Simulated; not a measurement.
# B on Ti(0001): change of the work function, part 2 of 4

How does B on the fcc site change the work function of Ti(0001) as the layer fills?

Plane-wave DFT, PBE, built-in PAW.

So far, work function, upper face (eV): step 2 (the clean slab) 4.37.

## 3. The covered slab, k-mesh 4×4×1, coverage 0.111 ML

System of this step: B/Ti(0001). The cell holds 37 atoms: 36 Ti and 1 B. Its edges and angles: a = 8.850 Å, b = 8.850 Å, c = 26.769 Å, α = 90.0°, β = 90.0°, γ = 60.0°. Vacuum lies along c.

The clean slab as it ended is repeated in the plane and the adsorbate is set on one face; the cell's size fixes the coverage, and the k-mesh shrinks with it to keep the sampling density about even. Adsorbate and upper layers relax, since the dipole depends on the height.

File input.yaml:

```yaml
crystal:
  lattice:
    - [8.8500000001, 0.0, 0.0]
    - [4.425, 7.6643248235, 0.0]
    - [0.0, 0.0, 26.7693427757]
  atoms:
    - { symbol: Ti, position: [0.2222222222, 0.2222222222, 0.3362054898] }
    - { symbol: Ti, position: [0.0, 0.0, 0.4237048363] }
    - { symbol: Ti, position: [0.2222222222, 0.2222222222, 0.5137445445] }
    - { symbol: Ti, position: [0.0, 0.0, 0.5947579219] }
    - { symbol: Ti, position: [0.2222222222, 0.5555555556, 0.3362054898] }
    - { symbol: Ti, position: [0.0, 0.3333333333, 0.4237048363] }
    - { symbol: Ti, position: [0.2222222222, 0.5555555556, 0.5137445445] }
    - { symbol: Ti, position: [0.0, 0.3333333333, 0.5947579219] }
    - { symbol: Ti, position: [0.2222222222, 0.8888888889, 0.3362054898] }
    - { symbol: Ti, position: [0.0, 0.6666666667, 0.4237048363] }
    - { symbol: Ti, position: [0.2222222222, 0.8888888889, 0.5137445445] }
    - { symbol: Ti, position: [0.0, 0.6666666667, 0.5947579219] }
    - { symbol: Ti, position: [0.5555555556, 0.2222222222, 0.3362054898] }
    - { symbol: Ti, position: [0.3333333333, 0.0, 0.4237048363] }
    - { symbol: Ti, position: [0.5555555556, 0.2222222222, 0.5137445445] }
    - { symbol: Ti, position: [0.3333333333, 0.0, 0.5947579219] }
    - { symbol: Ti, position: [0.5555555556, 0.5555555556, 0.3362054898] }
    - { symbol: Ti, position: [0.3333333333, 0.3333333333, 0.4237048363] }
    - { symbol: Ti, position: [0.5555555556, 0.5555555556, 0.5137445445] }
    - { symbol: Ti, position: [0.3333333333, 0.3333333333, 0.5947579219] }
    - { symbol: Ti, position: [0.5555555556, 0.8888888889, 0.3362054898] }
    - { symbol: Ti, position: [0.3333333333, 0.6666666667, 0.4237048363] }
    - { symbol: Ti, position: [0.5555555556, 0.8888888889, 0.5137445445] }
    - { symbol: Ti, position: [0.3333333333, 0.6666666667, 0.5947579219] }
    - { symbol: Ti, position: [0.8888888889, 0.2222222222, 0.3362054898] }
    - { symbol: Ti, position: [0.6666666667, 0.0, 0.4237048363] }
    - { symbol: Ti, position: [0.8888888889, 0.2222222222, 0.5137445445] }
    - { symbol: Ti, position: [0.6666666667, 0.0, 0.5947579219] }
    - { symbol: Ti, position: [0.8888888889, 0.5555555556, 0.3362054898] }
    - { symbol: Ti, position: [0.6666666667, 0.3333333333, 0.4237048363] }
    - { symbol: Ti, position: [0.8888888889, 0.5555555556, 0.5137445445] }
    - { symbol: Ti, position: [0.6666666667, 0.3333333333, 0.5947579219] }
    - { symbol: Ti, position: [0.8888888889, 0.8888888889, 0.3362054898] }
    - { symbol: Ti, position: [0.6666666667, 0.6666666667, 0.4237048363] }
    - { symbol: Ti, position: [0.8888888889, 0.8888888889, 0.5137445445] }
    - { symbol: Ti, position: [0.6666666667, 0.6666666667, 0.5947579219] }
    - { symbol: B, position: [0.1111111111, 0.1111111111, 0.6637945102] }
kpoints:
  mp_grid: { grid: [4, 4, 1] }
hamiltonian:
  xc: pbe
scf:
  occupations: { method: fermi_dirac, width: 0.1 }
  convergence: { dr2_threshold: 1.0e-08 }
efield:
  axis: 3
  dipole_correction: true
  ramp_position: 0.97
  ramp_width: 0.06
relax:
  f_tol: 0.02
  max_steps: 60
  constraints:
    - { sites: [0, 1, 4, 5, 8, 9, 12, 13, 16, 17, 20, 21, 24, 25, 28, 29, 32, 33] }
output:
  write_potential: true
  write_density: true
  volumetric_format: npy
```

On the command line:

```sh
$ dft run input.yaml --threads 4 --pin off --max-ram 16384MiB --backend cpu --events-out ev --progress --plain --runs-dir out
```

Numbers of over 12 decimals in the logs are rounded to 6 here.

The program printed:

```text
[...]
Crystal: 37 atoms, lattice volume = 1815.745 Å³
Basis set: ecut = 420 eV, 35495 PW (Γ), exchange–correlation on 120×120×360 points (8 copies of the dense FFT grid, shifted against one another)
Bands: 261, of which v1, the nominal top of the filled ones, is band 218 counted from 1 (217 counted from 0)
Symmetry: 6 space group operations
[...]
k-points: 4 of 16 (time reversal used)
[...]
SCF iter   1: F=—  HF=-90125.951265 eV  |F-HF|=—  |Δ(HF+E_count)|=         —  Δρ=7.39e-3  dr2=1.76e1  ethr=1.77e-3  p=-0.120 e·Å  D=-1.19e-2 V/Å  ΔV_dip=0.32 eV  dr2_dipole=7.45e0  V_vac-E_F(+/−)=4.44/4.12 eV  ⟨swp⟩=10.2  Hψ=5162  notcnv=0
[...]
SCF iter  11: F=-90125.807913 eV  HF=-90125.807913 eV  |F-HF|=5.82e-10  |Δ(HF+E_count)|=   1.25e-8  Δρ=2.38e-7  dr2=3.90e-9  ethr=2.30e-12  p=-0.143 e·Å  D=-1.43e-2 V/Å  ΔV_dip=0.38 eV  dr2_dipole=8.33e-10  V_vac-E_F(+/−)=4.80/4.41 eV  ⟨swp⟩=10.5  Hψ=6006  notcnv=0
SCF 1 converged in 11 iterations: F = -90125.807913 eV  dr2 = 3.90e-9
[...]
relax step   1: F+E_penalty+E_count = -90125.80791271 eV  Δ(F+E_penalty+E_count) = +0.000e0 eV  max|allowed force component| = 2.763e0 eV/Å  Δτ_max = 0.0000 Å  (11 SCF iters, accepted)
[...]
SCF iter   1: F=—  HF=-90126.819012 eV  |F-HF|=—  |Δ(HF+E_count)|=         —  Δρ=6.06e-3  dr2=4.02e0  ethr=8.36e-4  p=-0.143 e·Å  D=-1.43e-2 V/Å  ΔV_dip=0.38 eV  dr2_dipole=4.85e-1  V_vac-E_F(+/−)=4.80/4.42 eV  ⟨swp⟩=1.8  Hψ=3058  notcnv=0
[...]
eigensolver tolerance schedule calibrated: the retry pair's looser diagonalisation under-reported the residual by θ = 0.10 (0.17/decade); ethr = c·dr2/N_el runs at the constant in force after the calibration composes with the one it found (an armed cap, an earlier calibration), c = 3.5e-2
[...]
SCF iter   2: F=—  HF=-90126.539645 eV  |F-HF|=—  |Δ(HF+E_count)|=   2.79e-1  Δρ=3.31e-3  dr2=7.51e-1  ethr=3.27e-4  p=-0.144 e·Å  D=-1.43e-2 V/Å  ΔV_dip=0.38 eV  dr2_dipole=1.06e-1  V_vac-E_F(+/−)=4.79/4.41 eV  ⟨swp⟩=3.0  Hψ=1625  notcnv=0
[...]
SCF iter  10: F=-90126.503524 eV  HF=-90126.503524 eV  |F-HF|=1.77e-8  |Δ(HF+E_count)|=   1.46e-7  Δρ=3.92e-7  dr2=5.76e-9  ethr=1.00e-12  p=-0.134 e·Å  D=-1.33e-2 V/Å  ΔV_dip=0.36 eV  dr2_dipole=8.55e-10  V_vac-E_F(+/−)=4.77/4.41 eV  ⟨swp⟩=14.5  Hψ=10389  notcnv=0
SCF 2 converged in 10 iterations: F = -90126.503524 eV  dr2 = 5.76e-9
relax step   2: F+E_penalty+E_count = -90126.50352434 eV  Δ(F+E_penalty+E_count) = -6.956e-1 eV  max|allowed force component| = 1.967e0 eV/Å  Δτ_max = 0.1949 Å  (10 SCF iters, accepted)
[...]
SCF iter  10: F=-90126.787086 eV  HF=-90126.787086 eV  |F-HF|=9.33e-9  |Δ(HF+E_count)|=   7.49e-8  Δρ=3.82e-7  dr2=5.83e-9  ethr=1.09e-12  p=-0.116 e·Å  D=-1.16e-2 V/Å  ΔV_dip=0.31 eV  dr2_dipole=4.25e-10  V_vac-E_F(+/−)=4.72/4.41 eV  ⟨swp⟩=11.8  Hψ=6720  notcnv=0
SCF 3 converged in 10 iterations: F = -90126.787086 eV  dr2 = 5.83e-9
relax step   3: F+E_penalty+E_count = -90126.78708592 eV  Δ(F+E_penalty+E_count) = -2.836e-1 eV  max|allowed force component| = 3.986e-1 eV/Å  Δτ_max = 0.1948 Å  (10 SCF iters, accepted)
[...]
relax step   4: F+E_penalty+E_count = -90126.87463494 eV  Δ(F+E_penalty+E_count) = -8.755e-2 eV  max|allowed force component| = 7.345e-2 eV/Å  Δτ_max = 0.1961 Å  (10 SCF iters, accepted)
[...]
relax step   5: F+E_penalty+E_count = -90126.88360314 eV  Δ(F+E_penalty+E_count) = -8.968e-3 eV  max|allowed force component| = 4.414e-2 eV/Å  Δτ_max = 0.0444 Å  (10 SCF iters, accepted)
SCF iter   1: F=—  HF=-90126.888584 eV  |F-HF|=—  |Δ(HF+E_count)|=         —  Δρ=1.20e-3  dr2=2.68e-1  ethr=5.19e-4  p=-0.091 e·Å  D=-9.06e-3 V/Å  ΔV_dip=0.24 eV  dr2_dipole=3.89e-2  V_vac-E_F(+/−)=4.66/4.42 eV  ⟨swp⟩=2.0  Hψ=1307  notcnv=0
[...]
SCF iter   9: F=-90126.885227 eV  HF=-90126.885227 eV  |F-HF|=7.99e-9  |Δ(HF+E_count)|=   2.97e-8  Δρ=2.54e-7  dr2=3.14e-9  ethr=2.30e-12  p=-0.091 e·Å  D=-9.08e-3 V/Å  ΔV_dip=0.24 eV  dr2_dipole=1.70e-10  V_vac-E_F(+/−)=4.66/4.42 eV  ⟨swp⟩=12.5  Hψ=8173  notcnv=0
SCF 6 converged in 9 iterations: F = -90126.885227 eV  dr2 = 3.14e-9
relax step   6: F+E_penalty+E_count = -90126.88522687 eV  Δ(F+E_penalty+E_count) = -1.624e-3 eV  max|allowed force component| = 1.088e-2 eV/Å  Δτ_max = 0.0155 Å  (9 SCF iters, accepted)
NSCF: frozen V_eff on 4 k-points
[...]
SCF converged after 9 iterations
Free energy (F): -90126.885227 eV
[...]
Internal energy: -90124.654111 eV  (E = F + TS)
E sigma→0 (E₀):  -90125.769669 eV
Entropy (-TS):   -2.231116 eV (-60.300 meV/atom)
Fermi energy:    1.797718 eV
Dipole field:    D = -0.009090 V/Å  (p = -0.091214 e·Å, saw-weighted, corrected)
Work function:   Φ+ = 4.6607 eV   Φ− = 4.4174 eV
[...]
--- Forces (eV/Å), atoms counted from 1 ---
  atom   1  Ti    -0.01325507    -0.00765282     0.58768521
  atom   2  Ti     0.02310046     0.01333706    -0.61214403
  atom   3  Ti     0.00457834     0.00264330    -0.00542714
  atom   4  Ti    -0.00012546    -0.00007243    -0.00185566
  atom   5  Ti    -0.01451190     0.00837845     0.62244235
  atom   6  Ti     0.00000000    -0.02667412    -0.61214403
  atom   7  Ti    -0.00942247     0.00544007     0.00402380
  atom   8  Ti    -0.00000000     0.00014487    -0.00185566
  atom   9  Ti    -0.00000000     0.01530563     0.58768521
  atom  10  Ti     0.06401013    -0.03695627    -0.63628660
  atom  11  Ti     0.00000000    -0.00528661    -0.00542714
  atom  12  Ti    -0.00317939     0.00183562     0.00168257
  atom  13  Ti     0.00000000    -0.01675690     0.62244235
  atom  14  Ti    -0.02310046     0.01333706    -0.61214403
  atom  15  Ti     0.00000000    -0.01088013     0.00402380
  atom  16  Ti     0.00012546    -0.00007243    -0.00185566
  atom  17  Ti     0.01451190     0.00837845     0.62244235
  atom  18  Ti     0.02107559     0.01216800    -0.53969452
  atom  19  Ti     0.00942247     0.00544007     0.00402380
  atom  20  Ti     0.00107176     0.00061878    -0.00050733
  atom  21  Ti    -0.00650556     0.00375599     0.57364653
  atom  22  Ti     0.00000000    -0.02433599    -0.53969452
  atom  23  Ti    -0.00852029     0.00491919     0.00412000
  atom  24  Ti     0.00000000    -0.00123756    -0.00050733
  atom  25  Ti     0.01325507    -0.00765282     0.58768521
  atom  26  Ti    -0.00000000     0.07391253    -0.63628660
  atom  27  Ti    -0.00457834     0.00264330    -0.00542714
  atom  28  Ti     0.00000000    -0.00367125     0.00168257
  atom  29  Ti     0.00000000    -0.00751198     0.57364653
  atom  30  Ti    -0.02107559     0.01216800    -0.53969452
  atom  31  Ti     0.00000000    -0.00983839     0.00412000
  atom  32  Ti    -0.00107176     0.00061878    -0.00050733
  atom  33  Ti     0.00650556     0.00375599     0.57364653
  atom  34  Ti    -0.06401013    -0.03695627    -0.63628660
  atom  35  Ti     0.00852029     0.00491919     0.00412000
  atom  36  Ti     0.00317939     0.00183562     0.00168257
  atom  37  B     -0.00000000     0.00000000     0.00693419
  max |Σ_I F_I| component: 1.03e-5 eV/Å
--- Band table (eV) ---
  k-point 0: bands = [... 214 lower, 1.8166, 1.8166, 1.8303, 1.8368, 1.8368, 1.8883, 1.8975, 1.9027, ... 39 higher]
  k-point 1: bands = [... 214 lower, 1.7311, 1.7572, 1.7648, 1.7770, 1.8438, 1.8534, 1.8688, 1.9057, ... 39 higher]
  k-point 2: bands = [... 214 lower, 1.7379, 1.7685, 1.7685, 1.8098, 1.8205, 1.8787, 1.9302, 1.9454, ... 39 higher]
  k-point 3: bands = [... 214 lower, 1.7219, 1.7368, 1.7695, 1.7906, 1.8441, 1.8673, 1.8798, 1.9190, ... 39 higher]
--- Relaxed structure (6 steps of the walk, 6 accepted, 0 SCFs on fresh bases) ---
  F+E_penalty+E_count = -90126.88522687 eV   max|allowed force component| = 1.088e-2 eV/Å
  atoms:
    - { symbol: Ti, position: [0.222222, 0.222222, 0.336205] }
    - { symbol: Ti, position: [1.1111101403313757e-11, 1.111110140331376e-11, 0.423705] }
    - { symbol: Ti, position: [0.225000, 0.225000, 0.512851] }
    - { symbol: Ti, position: [-0.0021521, -0.0021521, 0.593764] }
    - { symbol: Ti, position: [0.222222, 0.555556, 0.336205] }
    - { symbol: Ti, position: [1.1111112030448567e-11, 0.333333, 0.423705] }
    - { symbol: Ti, position: [0.223306, 0.555013, 0.515561] }
    - { symbol: Ti, position: [-0.0021521, 0.337638, 0.593764] }
    - { symbol: Ti, position: [0.222222, 0.888889, 0.336205] }
    - { symbol: Ti, position: [-2.2222279572048365e-11, 0.666667, 0.423705] }
    - { symbol: Ti, position: [0.225000, 0.883333, 0.512851] }
    - { symbol: Ti, position: [-0.00342494, 0.668379, 0.594884] }
    - { symbol: Ti, position: [0.555556, 0.222222, 0.336205] }
    - { symbol: Ti, position: [0.333333, 1.1111101403313758e-11, 0.423705] }
    - { symbol: Ti, position: [0.555013, 0.223306, 0.515561] }
    - { symbol: Ti, position: [0.337638, -0.0021521, 0.593764] }
    - { symbol: Ti, position: [0.555556, 0.555556, 0.336205] }
    - { symbol: Ti, position: [0.333333, 0.333333, 0.423705] }
    - { symbol: Ti, position: [0.555013, 0.555013, 0.515561] }
    - { symbol: Ti, position: [0.330533, 0.330533, 0.597878] }
    - { symbol: Ti, position: [0.555556, 0.888889, 0.336205] }
    - { symbol: Ti, position: [0.333333, 0.666667, 0.423705] }
    - { symbol: Ti, position: [0.559916, 0.886709, 0.511491] }
    - { symbol: Ti, position: [0.330533, 0.672267, 0.597878] }
    - { symbol: Ti, position: [0.888889, 0.222222, 0.336205] }
    - { symbol: Ti, position: [0.666667, -2.2222234688031946e-11, 0.423705] }
    - { symbol: Ti, position: [0.883333, 0.225000, 0.512851] }
    - { symbol: Ti, position: [0.668379, -0.00342494, 0.594884] }
    - { symbol: Ti, position: [0.888889, 0.555556, 0.336205] }
    - { symbol: Ti, position: [0.666667, 0.333333, 0.423705] }
    - { symbol: Ti, position: [0.886709, 0.559916, 0.511491] }
    - { symbol: Ti, position: [0.672267, 0.330533, 0.597878] }
    - { symbol: Ti, position: [0.888889, 0.888889, 0.336205] }
    - { symbol: Ti, position: [0.666667, 0.666667, 0.423705] }
    - { symbol: Ti, position: [0.886709, 0.886709, 0.511491] }
    - { symbol: Ti, position: [0.668379, 0.668379, 0.594884] }
    - { symbol: B, position: [0.111111, 0.111111, 0.640051] }
```

Wall time 14 min (4 threads of Arm Neoverse V1, shared host); peak memory 7.7 GiB; 39 min of CPU time.

The steps of the relaxation:

| step | energy less that of the first step (eV) | largest force component (eV/Å) |
| --- | --- | --- |
| 1 | 0.0000 | 2.7629 |
| 2 | -0.6956 | 1.9666 |
| 3 | -0.9792 | 0.3986 |
| 4 | -1.0667 | 0.0734 |
| 5 | -1.0757 | 0.0441 |
| 6 | -1.0773 | 0.0109 |

The run keeps the 6 symmetry operations that it works with, so distortions that break them were not tested.

The atoms that moved most (Å):

| atom | dx | dy | dz | length |
| --- | --- | --- | --- | --- |
| B37 | 0.000 | 0.000 | -0.636 | 0.636 |
| Ti32 | 0.037 | -0.021 | 0.084 | 0.094 |
| Ti20 | -0.037 | -0.021 | 0.084 | 0.094 |
| Ti24 | 0.000 | 0.043 | 0.084 | 0.094 |
| Ti31 | 0.000 | 0.033 | -0.060 | 0.069 |
| Ti35 | -0.029 | -0.017 | -0.060 | 0.069 |
| Ti23 | 0.029 | -0.017 | -0.060 | 0.069 |
| Ti15 | 0.000 | 0.008 | 0.049 | 0.049 |

The relaxed structure:

```xyz
37
Lattice="8.8500 0.0000 0.0000 4.4250 7.6643 0.0000 0.0000 0.0000 26.7693" Properties=species:S:1:pos:R:3
Ti    2.9500    1.7032    9.0000
Ti    0.0000    0.0000   11.3423
Ti    2.9869    1.7245   13.7287
Ti   -0.0286   -0.0165   15.8947
Ti    4.4250    4.2580    9.0000
Ti    1.4750    2.5548   11.3423
Ti    4.4322    4.2538   13.8012
Ti    1.4750    2.5878   15.8947
Ti    5.9000    6.8127    9.0000
Ti    2.9500    5.1095   11.3423
Ti    5.9000    6.7701   13.7287
Ti    2.9273    5.1227   15.9247
Ti    5.9000    1.7032    9.0000
Ti    2.9500    0.0000   11.3423
Ti    5.9000    1.7115   13.8012
Ti    2.9786   -0.0165   15.8947
Ti    7.3750    4.2580    9.0000
Ti    4.4250    2.5548   11.3423
Ti    7.3678    4.2538   13.8012
Ti    4.3878    2.5333   16.0048
Ti    8.8500    6.8127    9.0000
Ti    5.9000    5.1095   11.3423
Ti    8.8789    6.7960   13.6923
Ti    5.9000    5.1525   16.0048
Ti    8.8500    1.7032    9.0000
Ti    5.9000    0.0000   11.3423
Ti    8.8131    1.7245   13.7287
Ti    5.9000   -0.0262   15.9247
Ti   10.3250    4.2580    9.0000
Ti    7.3750    2.5548   11.3423
Ti   10.3250    4.2914   13.6923
Ti    7.4122    2.5333   16.0048
Ti   11.8000    6.8127    9.0000
Ti    8.8500    5.1095   11.3423
Ti   11.7711    6.7960   13.6923
Ti    8.8727    5.1227   15.9247
B     1.4750    0.8516   17.1337
```

This step gave:

| Item | Value |
| --- | --- |
| energy at zero smearing | -90125.7697 eV |
| work function, upper face | 4.661 eV |
| work function, lower face | 4.417 eV |
| dipole along the normal | -0.09121 e·Å |
| step between the vacuum levels | 0.2433 eV |

Running mean over 2.342 Å of the planar mean; the ramp of the sawtooth is left out. The electron's electrostatic potential energy less the Fermi level by z:

z (Å), electron's electrostatic potential energy less the Fermi level (eV) and a bar from the least value:
```
      3.5       4.42 #############################
      4.0       4.42 #############################
      4.5       4.41 #############################
      5.0       4.40 #############################
      5.5       4.36 #############################
      6.0       4.23 #############################
      6.5       3.88 ############################
      7.0       2.90 ##########################
      7.5       0.38 ###################
      8.0      -3.13 ###########
      8.5      -5.87 ####
      9.0      -6.73 ##
      9.5      -6.71 ##
     10.0      -6.59 ##
     10.5      -6.56 ##
     11.0      -6.58 ##
     11.5      -6.57 ##
     12.0      -6.43 ###
     12.5      -6.32 ###
     13.0      -6.38 ###
     13.5      -6.58 ##
     14.0      -6.87 #
     14.5      -7.34 
     15.0      -7.45 
     15.5      -7.18 #
     16.0      -6.92 #
     16.5      -5.93 ####
     17.0      -3.03 ###########
     17.5       0.45 ####################
     18.0       2.87 ##########################
     18.5       3.98 ############################
     19.0       4.45 #############################
     19.5       4.60 ##############################
     20.0       4.64 ##############################
     20.5       4.65 ##############################
     21.0       4.66 ##############################
     21.5       4.66 ##############################
     22.0       4.66 ##############################
     22.5       4.66 ##############################
     23.0       4.66 ##############################
     23.5       4.66 ##############################
```

The relaxation took 6 steps and lowered the energy by 1.1 eV; the largest force on the free atoms ends at 0.011 eV/Å.

The covered face has 4.66 eV, +0.29 eV against the clean one; the bare back face has moved by -0.01 eV, a measure of how thin the slab is.

(Part 2 of 4 ends here.)

[Logs are printed without paths, hosts, clocks, repeated set-up lines and the standing remarks that a program may print on its own settings, such as how far it seeks lower states.]

[Hosts, paths, dates, database ids (printed as entryN), source tags and the programs' standing remarks are cut or masked in the printed files.]

[Maps of the electrostatic potential energy from the program leave out the sawtooth potential of an applied field or a dipole correction, so their vacuum need not be flat; planar profiles and work functions include it.]
